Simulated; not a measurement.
Computed results, one entry a study.

```
! title: 1T-CaF2 monolayer in a perpendicular field
! method: plane-wave DFT, LDA, built-in PAW (and 8 further levels or steps)
! program: unnamed code
! settings of one run: cutoff 420 eV, 18×18×1 k-mesh, smearing width 0.05 eV, 1 layers, stack 1T-CaF2 monolayer
! cost: 19 runs, 4 min in all on 2 threads of Arm Neoverse V1, shared host (the runs of this entry)
! notes: The program’s warnings: xc potential rough in thin density. Across the functionals the thickness runs from 1.96 to 2.10 Å; those runs use a coarser k-mesh, so they are to be compared with each other. Semilocal functionals give gaps that are too small, and excitons are not included.
! gap without field: 7.33 eV
! ionisation energy, upper face: 9.19 eV
! electron affinity, upper face: 1.86 eV
! equivalent conductor thickness, atoms held: 2.10 Å
! equivalent conductor thickness, atoms relaxed: 3.31 Å
! equivalent conductor thickness, LDA: 2.10 Å
! equivalent conductor thickness, PBE: 2.09 Å
! equivalent conductor thickness, r2SCAN: 2.01 Å
! equivalent conductor thickness, HSE06: 1.96 Å
CELL_PARAMETERS angstrom
3.50917 0.00000 0.00000
-1.75458 3.03903 0.00000
0.00000 0.00000 19.85112
ATOMIC_POSITIONS crystal
F 0.66667 0.33333 0.45337
Ca 0.00000 0.00000 0.50000
F 0.33333 0.66667 0.54663
```

[Logs are printed without paths, hosts, clocks, repeated set-up lines and the standing remarks that a program may print on its own settings, such as how far it seeks lower states.]

[Hosts, paths, dates, database ids (printed as entryN), source tags and the programs' standing remarks are cut or masked in the printed files.]

[Maps of the electrostatic potential energy from the program leave out the sawtooth potential of an applied field or a dipole correction, so their vacuum need not be flat; planar profiles and work functions include it.]
